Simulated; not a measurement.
# Structural relaxation of glassy CaAl2SiO6 (130 atoms), part 3 of 3

Wanted: the relaxed structure of glassy CaAl2SiO6 (130 atoms) and its electronic structure.

Kohn-Sham DFT, PBE, PAW (set soft_2), plane waves.

The cell: 26 Al, 13 Ca, 78 O and 13 Si. The quench rate of 20 K/ps is orders of magnitude faster than experiment. The network of bonds at the start is that of the classical potential that made the cell. The Brillouin zone is sampled at Γ only, in a cell whose shortest periodic width is 12 Å.

So far, density (g/cm³): step 4 (distances and neighbours after relaxation) 2.74.

## (5) Single point at the relaxed geometry

The electronic structure is read at the final geometry, in a run of its own.

Contents of input.yaml:

```yaml
crystal:
  lattice:
    - [11.86329, -0.01192, -0.22923]
    - [-0.01192, 11.95708, 0.15657]
    - [-0.22923, 0.15657, 12.10648]
  atoms:
    - { symbol: Al, position: [0.77405, 0.44648, 0.07962] }
    - { symbol: Al, position: [0.44126, 0.85116, 0.48486] }
    - { symbol: Al, position: [0.34194, 0.89578, 0.11458] }
    - { symbol: Al, position: [0.23615, 0.11761, 0.25717] }
    - { symbol: Al, position: [0.01286, 0.33394, 0.17281] }
    - { symbol: Al, position: [0.175, 0.76096, 0.92821] }
    - { symbol: Al, position: [0.43895, 0.09263, 0.40464] }
    - { symbol: Al, position: [0.09743, 0.57525, 0.23752] }
    - { symbol: Al, position: [0.70002, 0.24376, 0.65524] }
    - { symbol: Al, position: [0.20681, 0.5407, 0.78134] }
    - { symbol: Al, position: [0.54425, 0.03991, 0.1681] }
    - { symbol: Al, position: [0.16138, 0.52433, 0.02671] }
    - { symbol: Al, position: [0.26058, 0.52353, 0.42647] }
    - { symbol: Al, position: [0.46883, 0.36719, 0.36166] }
    - { symbol: Al, position: [0.26049, 0.76725, 0.3081] }
    - { symbol: Al, position: [0.51639, 0.01821, 0.65652] }
    - { symbol: Al, position: [0.78048, 0.98608, 0.41449] }
    - { symbol: Al, position: [0.07521, 0.88541, 0.78361] }
    - { symbol: Al, position: [0.26369, 0.38611, 0.21356] }
    - { symbol: Al, position: [0.58872, 0.48964, 0.55559] }
    - { symbol: Al, position: [0.76387, 0.98498, 0.67745] }
    - { symbol: Al, position: [0.35222, 0.90005, 0.83963] }
    - { symbol: Al, position: [0.93363, 0.83454, 0.56338] }
    - { symbol: Al, position: [0.05579, 0.27187, 0.96596] }
    - { symbol: Al, position: [0.79591, 0.91151, 0.16139] }
    - { symbol: Al, position: [0.50451, 0.66158, 0.91011] }
    - { symbol: Ca, position: [0.61493, 0.88759, 0.90453] }
    - { symbol: Ca, position: [0.9821, 0.17108, 0.6597] }
    - { symbol: Ca, position: [0.85567, 0.37316, 0.37546] }
    - { symbol: Ca, position: [0.80577, 0.16987, 0.14825] }
    - { symbol: Ca, position: [0.66374, 0.4981, 0.79958] }
    - { symbol: Ca, position: [0.19986, 0.25261, 0.52844] }
    [... 92 atom lines left out ...]
    - { symbol: Si, position: [0.04404, 0.46272, 0.58254] }
    - { symbol: Si, position: [0.82257, 0.61146, 0.54128] }
    - { symbol: Si, position: [0.47336, 0.28513, 0.67087] }
    - { symbol: Si, position: [0.99787, 0.77147, 0.30909] }
    - { symbol: Si, position: [0.66836, 0.68607, 0.11574] }
    - { symbol: Si, position: [0.81968, 0.30317, 0.88338] }
kpoints:
  mp_grid: { grid: [1, 1, 1] }
hamiltonian:
  xc: pbe
scf:
  occupations: { method: fixed }
output:
  forces: true
  stress: true
  populations: true
  dos:
    method: { smearing: { sigma: 0.1 } }
    de: 0.1
    projected: { site_lists: { Al: [Al], Ca: [Ca], O: [O], Si: [Si] } }
  eigenvalues: true
  write_density: true
  write_potential: true
  volumetric_format: npy
```

The run is started by

```console
> dft run input.yaml --threads 4 --pin off --max-ram 8192MiB --backend cpu --events-out ev --progress --plain --runs-dir out
```

Numbers of over 12 decimals in the logs are rounded to 6 here.

The program printed:

```text
[...]
Crystal: 130 atoms, lattice volume = 1716.388 Å³
Basis set: ecut = 420 eV, 33521 PW (Γ), exchange–correlation on 160×160×162 points (8 copies of the dense FFT grid, shifted against one another)
Bands: 494, of which v1, the nominal top of the filled ones, is band 364 counted from 1 (363 counted from 0)
Symmetry: 1 space group operations
[...]
k-points: 1
[...]
SCF iter   1: F=—  HF=-90302.724633 eV  |F-HF|=—  |Δ(HF+E_count)|=         —  Δρ=1.91e-3  dr2=7.93e-2  ethr=1.77e-3  ⟨swp⟩=5.0  Hψ=1753  notcnv=0  defer=127
[...]
SCF iter   9: F=-90302.743242 eV  HF=-90302.743242 eV  |F-HF|=1.28e-8  |Δ(HF+E_count)|=   2.86e-7  Δρ=2.36e-6  dr2=8.34e-8  ethr=1.37e-11  ⟨swp⟩=22.0  Hψ=5385  notcnv=0
SCF 1 converged in 9 iterations: F = -90302.743242 eV  dr2 = 8.34e-8
[...]
SCF converged after 9 iterations
Free energy (F): -90302.743242 eV
[...]
Internal energy: -90302.743242 eV  (E = F + TS)
E sigma→0 (E₀):  -90302.743242 eV
Fermi energy:    4.430186 eV
[...]
--- Forces (eV/Å), atoms counted from 1 ---
  atom   1  Al    -0.00375011     0.00152056     0.00437623
  atom   2  Al     0.00261955     0.00902954    -0.01255553
  atom   3  Al    -0.00403658     0.00293622     0.00813773
  atom   4  Al     0.00026338     0.02607967     0.01657310
  atom   5  Al    -0.00600353     0.01099369     0.00727771
  atom   6  Al    -0.01882511    -0.01653148    -0.00270916
  atom   7  Al    -0.02029116    -0.00362006    -0.01208600
  atom   8  Al    -0.00593032    -0.00539693    -0.01118172
  atom   9  Al    -0.00416564     0.00231250     0.00600806
  atom  10  Al    -0.00407985    -0.00423576     0.00153405
  atom  11  Al     0.01476689     0.01050094     0.02030119
  atom  12  Al    -0.00118073     0.00025795     0.00220182
  atom  13  Al     0.00549428    -0.01382935     0.00163735
  atom  14  Al    -0.00754593     0.01082498    -0.02393726
[...]
atom 129  Si     0.01763581    -0.02626512    -0.01762827
  atom 130  Si     0.03969995     0.01449238     0.01190042
  max |Σ_I F_I| component: 2.39e-4 eV/Å
--- Stress (GPa, compression-positive) ---
       -0.014124       0.000089      -0.018013
        0.000084      -0.016218       0.012314
       -0.018013       0.012314       0.017098
  P = ⅓ Tr σ = -0.0044 GPa (-0.044 kbar)
--- Band table (eV) ---
[...]
--- Löwdin populations: 130 sites ---
  site symbol       q [e]
     0     Al      1.7118
     1     Al      1.6652
     2     Al      1.7429
[...]
129     Si      2.3817
  spilling = 0.011817 (of n_electrons = 728.000000)
```

Wall time 39 s (4 threads of Arm Neoverse V2, shared host); peak memory 2.5 GiB.

The run gave:

```yaml
free_energy: -90302.7432 eV
free_energy_per_atom: -694.6365 eV/atom
scf_cycles: 9
pressure: -0.004415 GPa
r_m_s_force_component: 0.01026 eV/Å
longest_force: 0.04391 eV/Å
fermi_energy: 4.43 eV
spacing_of_highest_filled_and_lowest_empty_level: 3.709 eV
spilling_of_the_projection: 0.01182
```

Löwdin charges by element and coordination (they lack the spilled electrons, 0.066 e an atom on average):

| element | coordination | atoms | mean charge (e) | spread | least | most |
| --- | --- | --- | --- | --- | --- | --- |
| Al | all | 26 | 1.29 | 0.05 | 1.18 | 1.39 |
| Al | 4 | 24 | 1.29 | 0.0506 | 1.18 | 1.39 |
| Al | 5 | 2 | 1.27 | 0.0358 | 1.23 | 1.31 |
| Ca | all | 13 | 1.80 | 0.0185 | 1.77 | 1.83 |
| Ca | 5 | 1 | 1.81 | 0 | 1.81 | 1.81 |
| Ca | 6 | 7 | 1.80 | 0.0195 | 1.77 | 1.83 |
| Ca | 7 | 4 | 1.82 | 0.0081 | 1.81 | 1.83 |
| Ca | 8 | 1 | 1.79 | 0 | 1.79 | 1.79 |
| O | all | 78 | -0.898 | 0.0708 | -1.13 | -0.791 |
| O | 2 | 13 | -0.837 | 0.0403 | -0.932 | -0.791 |
| O | 3 | 45 | -0.895 | 0.0596 | -1.08 | -0.793 |
| O | 4 | 20 | -0.946 | 0.0759 | -1.13 | -0.847 |
| Si | all | 13 | 1.67 | 0.037 | 1.60 | 1.72 |

Density of states as counts of states in windows of 1 eV (from the Fermi level), total and the larger projections:

| from (eV) | to (eV) | total | O p |
| --- | --- | --- | --- |
| -14 | -10 | 0.0 | 0.0 |
| -10 | -9 | 1.4 | 0.9 |
| -9 | -8 | 4.6 | 3.1 |
| -8 | -7 | 10.8 | 7.5 |
| -7 | -6 | 22.3 | 16.3 |
| -6 | -5 | 39.2 | 30.0 |
| -5 | -4 | 55.1 | 43.4 |
| -4 | -3 | 78.9 | 66.7 |
| -3 | -2 | 90.0 | 81.7 |
| -2 | -1 | 105.8 | 99.6 |
| -1 | 0 | 58.4 | 55.8 |
| 0 | 1 | 1.6 | 1.5 |
| 1 | 3 | 0.0 | 0.0 |
| 3 | 4 | 2.0 | 0.0 |
| 4 | 5 | 1.2 | 0.1 |

With fixed occupations the program's Fermi level is the highest filled level; weight inside the gap is the broadening of levels at its edges.

Between -26 and -14 eV lie 234 more states.

The levels nearest the highest filled one (over half full), pooled over k-points and spins:

| level less the highest filled one (eV) | occupation |
| --- | --- |
| -0.335 | 2 |
| -0.314 | 2 |
| -0.291 | 2 |
| -0.247 | 2 |
| -0.0679 | 2 |
| 0 | 2 |
| 3.71 | 0 |
| 5.02 | 0 |
| 5.04 | 0 |
| 5.21 | 0 |
| 5.33 | 0 |
| 5.36 | 0 |

Electrostatic potential energy in the ab plane at fractional z = 0.115, with atoms of Al and Ca and O and Si within 0.2 Å of it. With pseudopotentials it is smooth inside the atoms' cores, unlike the true potential.

Ten even steps from '0' (-39 eV) to '9' (11 eV), each cell a mean:
```
500027998776788568889998876753488
510027998666668889999998755578898
864578998668768999999998755579999
888899998766568999999997677789999
999999999988899999999983269999999
999999999999999999998665689988888
999999999999999999974001589987778
987899999999988899872000489988788
930169999998877788775213445999899
941169999999876789998777201799999
998888887679887889999998635899999
999988872017999999999998767899999
999998883128999999999997555689999
999999998789999998997677566579999
778999988899999854562137766788987
557899999999998500044369988999986
667899999999998400038999999999986
579999999999998743478999988889986
149999999999999831389998753368972
379999999988889710179998620037985
999999999888889964689998731158999
999999999988889887778999876789999
988889986689999865568988999999999
753468973379999876568866999974699
```
Columns run along a (11.9 Å; values clipped at the 3rd and 97th percentile), rows up along b (12.0 Å). Atoms in or near the plane, at fractional coordinates: Al at (0.34, 0.90), Ca at (0.08, 0.95), O at (0.52, 0.18), O at (0.28, 0.50), O at (0.08, 0.62), Si at (0.52, 0.32), Si at (0.67, 0.69).

Valence density in the ab plane at fractional z = 0.115, with atoms of Al and Ca and O and Si within 0.2 Å of it. It is the smooth field of the valence electrons, not physical close to the nuclei.

Ten steps, logarithmic in the rise over the least value, from '0' (0.0 e/Å³) to '9' (6.7 e/Å³), each cell a mean:
```
589974345543345664322355433468753
589973223321245553211122222355532
256642233211123321000123332222221
111112333322221100000246653222221
000001222222221000001357764222221
000000111112211000112356653112321
112210000001110012333234432112331
356542000000011234554213443212222
479963100000133335554335777421012
479863212222234333433235898631002
245543246764222111111124677420001
112222368996310000000012344211000
011112358985310000012332212233210
122221234553111111245664212455321
233321112211112333468985323455432
222211111110112332357764212333322
432111123211112322244432101111223
653211244421012355532110012211246
974211234431112578752100357642368
864100122222113699963101478863357
431000011222212467642101468753123
100000123332111234322222234432111
112211356653112332123455422234421
356642367763234554223566532467643
```
Columns run along a (11.9 Å), rows up along b (12.0 Å). Atoms in or near the plane, at fractional coordinates: Al at (0.34, 0.90), Ca at (0.08, 0.95), O at (0.52, 0.18), O at (0.28, 0.50), O at (0.08, 0.62), Si at (0.52, 0.32), Si at (0.67, 0.69).

Mean Löwdin charges: Al +1.29, Ca +1.80, O -0.90, Si +1.67 e (they miss 1.2 % of the electrons, so they add up to more than the cell's charge).

A closer look about Ca36, one of the 13 Ca atoms: 10 atoms, nearest first, numbered in the order of the input, with positions taken from that point.

| atom | x | y | z | distance (Å) | bonds | Löwdin charge (e) |
| --- | --- | --- | --- | --- | --- | --- |
| Ca36 | 0.00 | 0.00 | 0.00 | 0.00 | 6 | 1.77 |
| O40 | 0.09 | -0.81 | 2.03 | 2.18 | 4 | -1.13 |
| O96 | -1.13 | -1.54 | -1.15 | 2.23 | 3 | -1.08 |
| O88 | -1.31 | 1.77 | 0.68 | 2.30 | 3 | -1.00 |
| O99 | 2.16 | -0.35 | -1.05 | 2.43 | 4 | -0.92 |
| O50 | 0.86 | 2.48 | -0.61 | 2.69 | 4 | -0.89 |
| O112 | -0.96 | 0.83 | -2.68 | 2.96 | 4 | -0.97 |
| Si130 | -0.71 | 2.95 | -0.24 | 3.04 | 4 | 1.62 |
| Al21 | -1.32 | -0.89 | -2.77 | 3.19 | 4 | 1.19 |
| O94 | 1.38 | 1.90 | 2.18 | 3.21 | 3 | -0.95 |

The column of bonds counts only the pairs O-Al within 2.23 Å, O-Ca within 3.12 Å, O-Si within 2.12 Å; other neighbours, such as metal atoms beside each other in a compound, aren't counted, and periodic images can show an atom twice.

## (6) Another try, on a changed input

A doubtful change is made on purpose, to see how the program answers.

Contents of input.yaml:

```yaml
crystal:
  lattice:
    - [11.7561, 0.0, 0.0]
    - [0.0, 11.7561, 0.0]
    - [0.0, 0.0, 11.7561]
  atoms:
    [... the 130 atom lines of step 2 ...]
kpoints:
  mp_grid: { grid: [0, 1, 1] }
hamiltonian:
  xc: pbe
scf:
  occupations: { method: fixed }
  max_iter: 100
output:
  forces: true
```

The program printed:

```text
Error: invalid value for `kpoints.mp_grid.grid`: each dimension must be in 1..=255
```

Elapsed: 0.04 s, on 4 threads; peak memory 0.077 GiB.

The input was rejected at the start.

The program's message: “Error: invalid value for `kpoints.mp_grid.grid`: each dimension must be in 1..=255”

The fault in the input: a zero in the k-mesh (kpoints.mp_grid.grid = [0, 1, 1]). The fix is to set kpoints.mp_grid.grid back to [1, 1, 1].

## (7) A repeat

The input is that of the reference in all keys that bear on the result, so the run is a repeat.

input.yaml, the sections that differ from step 6:

```yaml
kpoints:
  mp_grid: { grid: [1, 1, 1] }
scf:
  occupations: { method: fixed }
output:
  forces: true
  stress: true
  populations: true
  dos:
    method: { smearing: { sigma: 0.1 } }
    de: 0.1
    projected: { site_lists: { Al: [Al], Ca: [Ca], O: [O], Si: [Si] } }
  eigenvalues: true
# crystal, hamiltonian: as in step 6
```

The program printed:

```text
[...]
Crystal: 130 atoms, lattice volume = 1624.762 Å³
Basis set: ecut = 420 eV, 31559 PW (Γ), exchange–correlation on 160×160×160 points (8 copies of the dense FFT grid, shifted against one another)
Bands: 494, of which v1, the nominal top of the filled ones, is band 364 counted from 1 (363 counted from 0)
Symmetry: 1 space group operations
[...]
k-points: 1
[...]
SCF iter   1: F=—  HF=-90290.836085 eV  |F-HF|=—  |Δ(HF+E_count)|=         —  Δρ=2.17e-3  dr2=9.48e-2  ethr=1.77e-3  ⟨swp⟩=6.0  Hψ=1757  notcnv=0  defer=126
[...]
SCF iter   8: F=—  HF=-90290.866835 eV  |F-HF|=—  |Δ(HF+E_count)|=   2.39e-6  Δρ=9.30e-6  dr2=1.22e-6  ethr=3.70e-10  ⟨swp⟩=2.0  Hψ=650  notcnv=0  defer=127
SCF iter   9: F=-90290.866835 eV  HF=-90290.866835 eV  |F-HF|=3.61e-8  |Δ(HF+E_count)|=   1.20e-7  Δρ=2.48e-6  dr2=9.37e-8  ethr=1.37e-11  ⟨swp⟩=19.0  Hψ=3914  notcnv=0
SCF 1 converged in 9 iterations: F = -90290.866835 eV  dr2 = 9.37e-8
[...]
SCF converged after 9 iterations
Free energy (F): -90290.866835 eV
[...]
Internal energy: -90290.866835 eV  (E = F + TS)
E sigma→0 (E₀):  -90290.866835 eV
Fermi energy:    5.367960 eV
[...]
Σ components = -90290.866835   (vs F -90290.866835, Δ=0.00e0)
--- Forces (eV/Å), atoms counted from 1 ---
  atom   1  Al     1.37448779    -0.69476178    -1.10816361
  atom   2  Al    -0.76864754     0.34409207     0.61283433
  atom   3  Al    -1.23218279     0.42405600    -0.17119674
  atom   4  Al    -0.25630135     2.93875265     0.42394642
[...]
atom 130  Si     0.52616565    -2.60315558     0.18991208
  max |Σ_I F_I| component: 2.54e-4 eV/Å
--- Stress (GPa, compression-positive) ---
        4.638591      -0.628051      -0.693819
       -0.628055       7.622174       1.224996
       -0.693830       1.224997       8.423617
  P = ⅓ Tr σ = 6.8948 GPa (68.948 kbar)
--- Band table (eV) ---
[...]
--- Löwdin populations: 130 sites ---
  site symbol       q [e]
     0     Al      1.7266
     1     Al      1.6796
     2     Al      1.7316
[...]
129     Si      2.3572
  spilling = 0.011864 (of n_electrons = 728.000000)
```

Run time: 34 s. Hardware: 4 threads; peak memory 2.4 GiB; 2.2 min of CPU time.

Geometry and reference: those of the single point at the start.

Forces differ from those of the single point at the start by 0 meV/Å r.m.s., 0 % of their size. It took 1.00 times the reference's time (shared host, so rough).

## (8) Summary of results

* energy change in the relaxation: -91.36 meV/atom
* r.m.s. displacement: 0.411 Å
* largest displacement: 1.148 Å
* free energy per atom: -694.6365 eV/atom
* pressure: -0.004415 GPa
* r.m.s. force component: 0.01026 eV/Å
* gap (highest filled to lowest empty level): 3.709 eV
* wall time of the 4 DFT runs: 9.4 min

What this shows: Relaxation lowers the energy by 91.4 meV/atom and moves atoms by 0.41 Å r.m.s.; the r.m.s. force component goes from 1.1 to 0.010 eV/Å, the pressure goes from 6.9 to -0.0044 GPa, and the gap from 3.39 to 3.71 eV. Displacements are taken in the final cell, so they leave out its strain. By the final cutoffs 15 of 248 bonded pairs parted and 8 joined. The cell grew by 5.6 % in volume. From the first step to the last the energy fell by 11.876 eV, across changes of basis, and the largest move was 1.15 Å (Al9). The O-Ca bonds change most in mean length: from 2.588 Å (spread 0.237) to 2.508 Å (spread 0.206), and their number from 87 to 83. With the cutoffs above, 92 % of Al atoms have 4, 54 % of Ca atoms have 6, 58 % of O atoms have 3 and all Si atoms have 4 bonded neighbours. 74 % of the oxygens bridge two formers (Si and Al) and 12 % are non-bridging; 14 % join three. The highest filled and lowest empty levels differ by 3.71 eV (at Γ alone); a semilocal functional tends to put such gaps too low. In a disordered cell it changes from sample to sample, and tail or defect levels can set it.

What to keep in mind: The starting topology of bonds comes from the classical model; in DFT 15 of its 248 bonded pairs passed out of the cutoffs and 8 came within them.

Calculation beside experiment:

| quantity | measured | this cell | difference | method of the measurement |
| --- | --- | --- | --- | --- |
| nearest Si–O distance | 1.6 Å | 1.64 Å | +2.7 % | high-energy XRD, Gaussian fit to PDF |
| nearest Al–O distance | 1.75 Å | 1.79 Å | +2.3 % | high-energy XRD, Gaussian fit to PDF |
| number of O about Al | 3.95 | 4.08 | +3.2 % | high-energy XRD, Gaussian fit to PDF |
| nearest Ca–O distance | 2.34 Å | 2.39 Å | +2.1 % | high-energy XRD, Gaussian fit to PDF |
| number of O about Ca | 5.3 | 6.38 | +20.5 % | high-energy XRD, Gaussian fit to PDF |

The cell differs from the measured distances by up to 2.7 % and neighbour counts by up to 20.5 %. Distances of this cell are positions of the first main peak of g(r), or bond means where the peak is narrow; means over all bonds within a cutoff lie farther out for broad shells. The network comes from the model that made the cell; in DFT 15 of its 248 bonded pairs passed out of the cutoffs and 8 came within them. Our coordination numbers hang on a cutoff, and experiments count neighbours in their own ways.

[Logs are printed without paths, hosts, clocks, repeated set-up lines and the standing remarks that a program may print on its own settings, such as how far it seeks lower states.]

[Hosts, paths, dates, database ids (printed as entryN), source tags and the programs' standing remarks are cut or masked in the printed files.]
